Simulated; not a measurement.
**WS2 monolayer (1T): modes against uniaxial strain along the armchair direction, normal to a, with the width clamped**

Aim: how do the optical modes of WS2 monolayer (1T) shift and split under this strain?

Program: an electronic-structure code. Level of theory: DFT PBEsol, scalar-relativistic, plane waves, PAW; PAW set soft_1. Results are calculated unless marked as measured.

Most raw output is cut from this account.

### 1. The starting structure

The cell holds 3 atoms: 1 W and 2 S. Its edges and angles: a = 3.170 Å, b = 3.170 Å, c = 29.504 Å, α = 90.0°, β = 90.0°, γ = 120.0°. Vacuum lies along c. The height across the vacuum is the one that the program set for its solve, not the one typed.

Coordinates:

```cif
data_structure
_symmetry_space_group_name_H-M 'P 1'
_symmetry_Int_Tables_number 1
_cell_length_a 3.1700
_cell_length_b 3.1700
_cell_length_c 29.5040
_cell_angle_alpha 90.000
_cell_angle_beta 90.000
_cell_angle_gamma 120.000
_cell_volume 256.76
loop_
_atom_site_label
_atom_site_type_symbol
_atom_site_fract_x
_atom_site_fract_y
_atom_site_fract_z
_atom_site_occupancy
W1 W 0.00000 0.00000 0.33894 1
S2 S 0.33333 0.66667 0.38727 1
S3 S 0.66667 0.33333 0.29060 1
```

### 2. A rough relaxation first

A rough relaxation comes first, because large forces or stress need no tight tolerances yet. The program lengthens the typed cell of 20.0 Å along the normal to 29.5 Å, as its cut-off of the electrostatics needs, and moves no atom.

The input, input.yaml:

```yaml
crystal:
  lattice:
    - [3.17, 0.0, 0.0]
    - [-1.585, 2.7453, 0.0]
    - [0.0, 0.0, 20.0]
  atoms:
    - { symbol: W, position: [0.0, 0.0, 0.5] }
    - { symbol: S, position: [0.333333, 0.666667, 0.5713] }
    - { symbol: S, position: [0.666667, 0.333333, 0.4287] }
  periodic: [true, true, false]
kpoints:
  mp_grid: { grid: [9, 9, 1] }
hamiltonian:
  xc: pbesol
  pseudopotentials: { kind: paw, paw: { folder: soft_1 }, xc_functional: pbe }
scf:
  occupations: { method: gaussian, width: 0.1 }
output:
  forces: true
  stress: true
  eigenvalues: true
relax:
  adjacent_minimum: "off"
  f_tol: 0.05
  max_steps: 80
  cell: { stress_2d_tol: 0.02 }
```

Started as:

```
> dft run input.yaml --threads 4 --pin off --max-ram 16384MiB --backend cpu --events-out ev --progress --plain --runs-dir out
```

It took 6.9 s on 4 threads of Arm Neoverse V1, shared host; peak memory 0.53 GiB; 25 s of CPU time.

Relaxation path:

```tsv
step	energy less that of the first step (eV)	largest force component (eV/Å)	volume (Å³)
1	0.0000	2.8510	256.76
2	-0.4032	0.4223	254.18
3	-0.4143	0.0569	253.66
4	-0.4146	0.0021	252.97
5*	-0.4144	0.0022	252.97
```

Relaxation steps marked * repeat the geometry before them on a plane-wave basis chosen anew for their cell, so energy and pressure can jump there.

Forces are held to the 12 operations that the run works with; a distortion that breaks them can't arise in this run.

```tsv
cell as run	before	after	change
a (Å)	3.170	3.147	-0.7 %
b (Å)	3.170	3.147	-0.7 %
```

The atoms that moved most (Å, along periodic axes as changes of fractional coordinates times the final cell, across vacuum about the mean position):

```tsv
atom	dx	dy	dz	length
S3	0.000	0.000	-0.162	0.162
S2	0.000	0.000	0.162	0.162
```

Final coordinates:

```cif
data_structure
_symmetry_space_group_name_H-M 'P 1'
_symmetry_Int_Tables_number 1
_cell_length_a 3.1465
_cell_length_b 3.1465
_cell_length_c 29.5040
_cell_angle_alpha 90.000
_cell_angle_beta 90.000
_cell_angle_gamma 120.000
_cell_volume 252.97
loop_
_atom_site_label
_atom_site_type_symbol
_atom_site_fract_x
_atom_site_fract_y
_atom_site_fract_z
_atom_site_occupancy
W1 W 0.00000 0.00000 0.33894 1
S2 S 0.33333 0.66667 0.39277 1
S3 S 0.66667 0.33333 0.28510 1
```

This step gave:

| Item | Value |
| --- | --- |
| gap on the k-mesh | 0 eV |
| area per atom | 2.858 Å² |

The relaxation ends with a largest force component of 0.0022 eV/Å.

### 3. Bringing the structure to rest

The cell and atoms are relaxed, since residual forces and stress would shift the frequencies.

input.yaml, the sections that differ from step 2:

```yaml
crystal:
  lattice:
    - [3.1465204505, 0.0, 0.0]
    - [-1.5732602253, 2.7249666437, 0.0]
    - [0.0, 0.0, 29.504]
  atoms:
    - { symbol: W, position: [0.0, 0.0, 0.3389370933] }
    - { symbol: S, position: [0.3333333333, 0.6666666667, 0.3927749123] }
    - { symbol: S, position: [0.6666666667, 0.3333333333, 0.2850992742] }
  periodic: [true, true, false]
kpoints:
  mp_grid: { grid: [15, 15, 1] }
relax:
  adjacent_minimum: "off"
  f_tol: 0.005
  max_steps: 80
  cell: { stress_2d_tol: 0.02 }
# hamiltonian, scf, output: as in step 2
```

Wall time 9.7 s (4 threads); peak memory 0.58 GiB; 37 s of CPU time.

Little changed from the start: no atom moved by 0.005 Å and no cell edge by 0.1 %.

Numbers from this step:

```
area per atom : 2.857 Å²
```

### 4. Tight relaxation

Phonons need small forces and stress, so the relaxation is finished with tight tolerances on 15×15×1 k points.

The input, input.yaml:

```yaml
crystal:
  lattice:
    - [3.1458908986, 0.0, 0.0]
    - [-1.5729454493, 2.7244214357, 0.0]
    - [0.0, 0.0, 29.504]
  atoms:
    - { symbol: W, position: [0.0, 0.0, 0.3389370933] }
    - { symbol: S, position: [0.3333333333, 0.6666666667, 0.3928278806] }
    - { symbol: S, position: [0.6666666667, 0.3333333333, 0.2850463059] }
  periodic: [true, true, false]
kpoints:
  mp_grid: { grid: [15, 15, 1] }
hamiltonian:
  xc: pbesol
  pseudopotentials: { kind: paw, paw: { folder: soft_1 }, xc_functional: pbe }
scf:
  occupations: { method: methfessel_paxton, width: 0.2 }
output:
  forces: true
  stress: true
  eigenvalues: true
  write_density: true
  write_potential: true
  elf: true
  volumetric_format: npy
relax:
  adjacent_minimum: "off"
  f_tol: 0.001
  max_steps: 60
  cell: { stress_2d_tol: 0.002 }
```

The job ended after 11 s (4 threads; peak memory 0.59 GiB; 42 s of CPU time).

Little changed from the start: no atom moved by 0.005 Å and no cell edge by 0.1 %.

Numbers from this step:

```yaml
area_per_atom: 2.854 Å²
```

Electrostatic potential energy in the ac plane at fractional y = 0.000, with atoms of W within 0.2 Å of it. With pseudopotentials it is smooth inside the atoms' cores, unlike the true potential.

Values in eV, 24 rows by 16 columns, each cell a mean:
```
  0   0   0   0   0   0   0   0   0   0   0   0   0   0   0   0
  0   0   0   0   0   0   0   0   0   0   0   0   0   0   0   0
  0   0   0   0   0   0   0   0   0   0   0   0   0   0   0   0
  0   0   0   0   0   0   0   0   0   0   0   0   0   0   0   0
  0   0   0   0   0   0   0   0   0   0   0   0   0   0   0   0
  0   0   0   0   0   0   0   0   0   0   0   0   0   0   0   0
  0   0   0   0   0   0   0   0   0   0   0   0   0   0   0   0
  0   0   0   0   0   0   0   0   0   0   0   0   0   0   0   0
  0   0   0   0   0   0   0   0   0   0   0   0   0   0   0   0
  0   0   0   0   0   0   0   0   0   0   0   0   0   0   0   0
  0   0   0   0   0   0   0   0   0   0   0   0   0   0   0   0
  0   0   0   0   0   0   0   0   0   0   0   0   0   0   0   0
  0   0   0   0   0   0   0   0   0   0   0   0   0   0   0   0
  0  -1  -1  -1  -1  -1  -2  -2  -2  -2  -2  -1  -1  -1  -1  -1
 -6  -6  -5  -5  -6  -7  -9 -11 -12 -11  -9  -7  -6  -5  -5  -6
-23 -23 -23 -23 -21 -17 -10  -7  -6  -7 -10 -17 -21 -23 -23 -23
-18 -17 -17 -16 -14 -11  -9  -8  -8  -8  -9 -11 -14 -16 -17 -17
 -2  -2  -2  -2  -3  -5  -6  -8  -9  -8  -6  -5  -3  -2  -2  -2
  0   0   0   0   0   0   0   0   0   0   0   0   0   0   0   0
  0   0   0   0   0   0   0   0   0   0   0   0   0   0   0   0
  0   0   0   0   0   0   0   0   0   0   0   0   0   0   0   0
  0   0   0   0   0   0   0   0   0   0   0   0   0   0   0   0
  0   0   0   0   0   0   0   0   0   0   0   0   0   0   0   0
  0   0   0   0   0   0   0   0   0   0   0   0   0   0   0   0
```
Columns run along a (3.1 Å; values clipped at the 3rd and 97th percentile), rows up along c (29.5 Å). Atoms in or near the plane, at fractional coordinates: W at (0.00, 0.34).

Valence density in the ac plane at fractional y = 0.000, with atoms of W within 0.2 Å of it. It is the smooth field of the valence electrons, not physical close to the nuclei.

Ten steps, logarithmic in the rise over the least value, from '0' (0.0 e/Å³) to '9' (4.3 e/Å³), each cell a mean:
```
0000000000000000
0000000000000000
0000000000000000
0000000000000000
0000000000000000
0000000000000000
0000000000000000
0000000000000000
0000000000000000
0000000000000000
0000000000000000
0000000000000000
0000000000000000
0011122222221110
3344445555544443
9998754444457899
8876555555555678
2223344444443322
0000000000000000
0000000000000000
0000000000000000
0000000000000000
0000000000000000
0000000000000000
```
Columns run along a (3.1 Å), rows up along c (29.5 Å). Atoms in or near the plane, at fractional coordinates: W at (0.00, 0.34).

ELF in the ac plane at fractional y = 0.000, with atoms of W within 0.2 Å of it. It is the smooth field of the valence electrons, not physical close to the nuclei.

Values, 24 rows by 16 columns, each cell a mean:
```
0.00 0.00 0.00 0.00 0.00 0.00 0.00 0.00 0.00 0.00 0.00 0.00 0.00 0.00 0.00 0.00
0.00 0.00 0.00 0.00 0.00 0.00 0.00 0.00 0.00 0.00 0.00 0.00 0.00 0.00 0.00 0.00
0.00 0.00 0.00 0.00 0.00 0.00 0.00 0.00 0.00 0.00 0.00 0.00 0.00 0.00 0.00 0.00
0.00 0.00 0.00 0.00 0.00 0.00 0.00 0.00 0.00 0.00 0.00 0.00 0.00 0.00 0.00 0.00
0.00 0.00 0.00 0.00 0.00 0.00 0.00 0.00 0.00 0.00 0.00 0.00 0.00 0.00 0.00 0.00
0.00 0.00 0.00 0.00 0.00 0.00 0.00 0.00 0.00 0.00 0.00 0.00 0.00 0.00 0.00 0.00
0.00 0.00 0.00 0.00 0.00 0.00 0.00 0.00 0.00 0.00 0.00 0.00 0.00 0.00 0.00 0.00
0.00 0.00 0.00 0.00 0.00 0.00 0.00 0.00 0.00 0.00 0.00 0.00 0.00 0.00 0.00 0.00
0.00 0.00 0.00 0.00 0.00 0.00 0.00 0.00 0.00 0.00 0.00 0.00 0.00 0.00 0.00 0.00
0.00 0.00 0.00 0.00 0.00 0.00 0.00 0.00 0.00 0.00 0.00 0.00 0.00 0.00 0.00 0.00
0.00 0.00 0.00 0.00 0.00 0.00 0.00 0.00 0.00 0.00 0.00 0.00 0.00 0.00 0.00 0.00
0.00 0.00 0.00 0.00 0.00 0.00 0.00 0.00 0.00 0.00 0.00 0.00 0.00 0.00 0.00 0.00
0.00 0.00 0.00 0.00 0.01 0.01 0.03 0.04 0.04 0.04 0.03 0.01 0.01 0.00 0.00 0.00
0.01 0.02 0.03 0.08 0.18 0.32 0.45 0.53 0.55 0.53 0.45 0.32 0.18 0.08 0.03 0.02
0.16 0.17 0.21 0.33 0.50 0.65 0.73 0.76 0.77 0.76 0.73 0.65 0.50 0.33 0.21 0.17
0.37 0.45 0.57 0.55 0.40 0.26 0.30 0.39 0.44 0.39 0.30 0.26 0.40 0.55 0.57 0.45
0.40 0.41 0.41 0.39 0.38 0.43 0.52 0.59 0.61 0.59 0.52 0.43 0.38 0.39 0.41 0.41
0.08 0.09 0.13 0.24 0.42 0.59 0.70 0.75 0.77 0.76 0.71 0.59 0.42 0.24 0.13 0.09
0.00 0.00 0.01 0.02 0.05 0.12 0.19 0.25 0.27 0.25 0.19 0.12 0.05 0.02 0.01 0.00
0.00 0.00 0.00 0.00 0.00 0.00 0.00 0.01 0.01 0.01 0.00 0.00 0.00 0.00 0.00 0.00
0.00 0.00 0.00 0.00 0.00 0.00 0.00 0.00 0.00 0.00 0.00 0.00 0.00 0.00 0.00 0.00
0.00 0.00 0.00 0.00 0.00 0.00 0.00 0.00 0.00 0.00 0.00 0.00 0.00 0.00 0.00 0.00
0.00 0.00 0.00 0.00 0.00 0.00 0.00 0.00 0.00 0.00 0.00 0.00 0.00 0.00 0.00 0.00
0.00 0.00 0.00 0.00 0.00 0.00 0.00 0.00 0.00 0.00 0.00 0.00 0.00 0.00 0.00 0.00
```
Columns run along a (3.1 Å), rows up along c (29.5 Å). Atoms in or near the plane, at fractional coordinates: W at (0.00, 0.34).

The largest force component left is 0.071 meV/Å, within the tolerances set.

### 5. Zone-centre response at rest

Phonons follow from the second derivative of the energy, found here by linear response.

The modes at rest are the reference of the series.

input.yaml, the sections that differ from step 4:

```yaml
crystal:
  lattice:
    - [3.144341319, 0.0, 0.0]
    - [-1.5721706595, 2.7230794605, 0.0]
    - [0.0, 0.0, 29.504]
  atoms:
    - { symbol: W, position: [0.0, 0.0, 0.3389370933] }
    - { symbol: S, position: [0.3333333333, 0.6666666667, 0.3928648572] }
    - { symbol: S, position: [0.6666666667, 0.3333333333, 0.2850093294] }
  periodic: [true, true, false]
output:
  eigenvalues: true
phonons:
  method: dfpt
# kpoints, hamiltonian, scf: as in step 4
# relax: removed
```

Wall time 62 s (4 threads); peak memory 1.2 GiB.

This step gave:

* sum-rule residual before enforcement: 1.75e-5 eV/Å²
* point group: -3m
* highest optical mode at the zone centre (no LO-TO term): 386.5 cm⁻¹
* lowest optical zone-centre mode: 219.0 cm⁻¹

Patterns of degenerate modes are one choice out of their space. Modes at Γ, with each element's share of the kinetic energy:

```tsv
mode	frequency (cm⁻¹)	symmetry	W %	S %
1	0.0	acoustic	74	26
2	0.0	acoustic	74	26
3	0.0	acoustic	74	26
4	219.0	Eu	26	74
5	219.0	Eu	26	74
6	272.9	Eg	0	100
7	272.9	Eg	0	100
8	368.4	A1g	0	100
9	386.5	A2u	26	74
```

Displacements in mode 5 (219.0 cm⁻¹), the largest set to 1:
```
W1   0.01 -0.35  0.00
S2  -0.04  1.00  0.00
S3  -0.04  1.00  0.00
```

Displacements in mode 9 (386.5 cm⁻¹), the largest set to 1:
```
W1   0.00  0.00 -0.35
S2   0.00  0.00  1.00
S3   0.00  0.00  1.00
```

Before it was imposed, the acoustic sum rule was missed by 1.7e-5 eV/Å². Small misses are needed for a sound result but don't prove that mesh and cutoff are converged. The lowest optical mode is real, 219 cm⁻¹.

### 6. A member of the series: uniaxial strain of +5 % along the armchair direction, normal to a, with the width clamped

The cell takes a uniaxial strain of +5 % along the armchair direction, normal to a, with the width clamped. The cell is held, and the atoms relax in it.

input.yaml, the sections that differ from step 5:

```yaml
crystal:
  lattice:
    - [3.144341319, 0.0, 0.0]
    - [-1.5721706595, 2.8592334335, 0.0]
    - [0.0, 0.0, 29.504]
  atoms:
    - { symbol: W, position: [0.0, 0.0, 0.3389370933] }
    - { symbol: S, position: [0.3285205733, 0.6570411466, 0.3916463449] }
    - { symbol: S, position: [0.6714794267, 0.3429588534, 0.2862278417] }
  periodic: [true, true, false]
output:
  forces: true
  stress: true
  eigenvalues: true
relax:
  adjacent_minimum: "off"
  f_tol: 0.001
  max_steps: 60
# kpoints, hamiltonian, scf: as in step 5
# phonons: removed
```

Run time: 18 s. Hardware: 4 threads; peak memory 0.69 GiB; 69 s of CPU time.

The steps of the relaxation:

```tsv
step	energy less that of the first step (eV)	largest force component (eV/Å)
1	0.0000	0.1348
2	-0.0013	0.0543
3	-0.0015	0.0034
4	-0.0015	0.0006
```

The run keeps the 4 symmetry operations that it works with, so distortions that break them were not tested.

The atoms that moved most (Å):

```tsv
atom	dx	dy	dz	length
S2	0.000	-0.006	-0.009	0.010
S3	0.000	0.006	0.009	0.010
```

The relaxed structure:

```
W S
1.0
     3.14434    0.00000    0.00000
    -1.57217    2.85923    0.00000
     0.00000    0.00000   29.50400
W S
1 2
Direct
  0.00000 0.00000 0.33894
  0.32745 0.65489 0.39136
  0.67255 0.34511 0.28652
```

Numbers from this step:

- area per atom: 2.997 Å²

The largest force component left is 0.62 meV/Å.

### 7. Modes of this member: uniaxial strain of +5 % along the armchair direction, normal to a, with the width clamped

The zone-centre modes follow for uniaxial strain of +5 % along the armchair direction, normal to a, with the width clamped.

input.yaml, the sections that differ from step 6:

```yaml
crystal:
  lattice:
    - [3.144341319, 0.0, 0.0]
    - [-1.5721706595, 2.8592334335, 0.0]
    - [0.0, 0.0, 29.504]
  atoms:
    - { symbol: W, position: [0.0, 0.0, 0.3389370933] }
    - { symbol: S, position: [0.3274473653, 0.6548947305, 0.3913580218] }
    - { symbol: S, position: [0.6725526347, 0.3451052695, 0.2865161648] }
  periodic: [true, true, false]
output:
  eigenvalues: true
phonons:
  method: dfpt
# kpoints, hamiltonian, scf: as in step 6
# relax: removed
```

Elapsed: 87 s, on 4 threads; peak memory 1.3 GiB.

This step gave:

| Item | Value |
| --- | --- |
| sum-rule residual before enforcement | 4.25e-5 eV/Å² |
| point group | 2/m |
| highest optical mode at the zone centre (no LO-TO term) | 376.6 cm⁻¹ |
| lowest optical zone-centre mode | 198.4 cm⁻¹ |

Patterns of degenerate modes are one choice out of their space. The modes at Γ (shares of kinetic energy by element, %):

```tsv
mode	frequency (cm⁻¹)	symmetry	W %	S %
1	0.0	acoustic	74	26
2	0.0	acoustic	74	26
3	0.0	acoustic	74	26
4	198.4	Bu	26	74
5	242.0	Au	26	74
6	270.2	Ag	0	100
7	274.8	Bg	0	100
8	368.6	Ag	0	100
9	376.6	Bu	26	74
```

Displacements in mode 4 (198.4 cm⁻¹), the largest set to 1:
```
W1   0.00 -0.35 -0.02
S2   0.00  1.00  0.07
S3   0.00  1.00  0.07
```

Displacements in mode 8 (368.6 cm⁻¹), the largest set to 1:
```
W1   0.00  0.00  0.00
S2   0.00  0.01 -1.00
S3   0.00 -0.01  1.00
```

The lowest optical mode is real, 198 cm⁻¹, and the highest lies at 376.6 cm⁻¹.

Between step 5 and this run (strain 5 %) the value for the highest optical mode at the zone centre (no LO-TO term) moves from 386 cm⁻¹ to 377 cm⁻¹ (-3 %).

(Part 1 of 2 ends here.)

[Logs are printed without paths, hosts, clocks, repeated set-up lines and the standing remarks that a program may print on its own settings, such as how far it seeks lower states.]

[Hosts, paths, dates, database ids (printed as entryN), source tags and the programs' standing remarks are cut or masked in the printed files.]
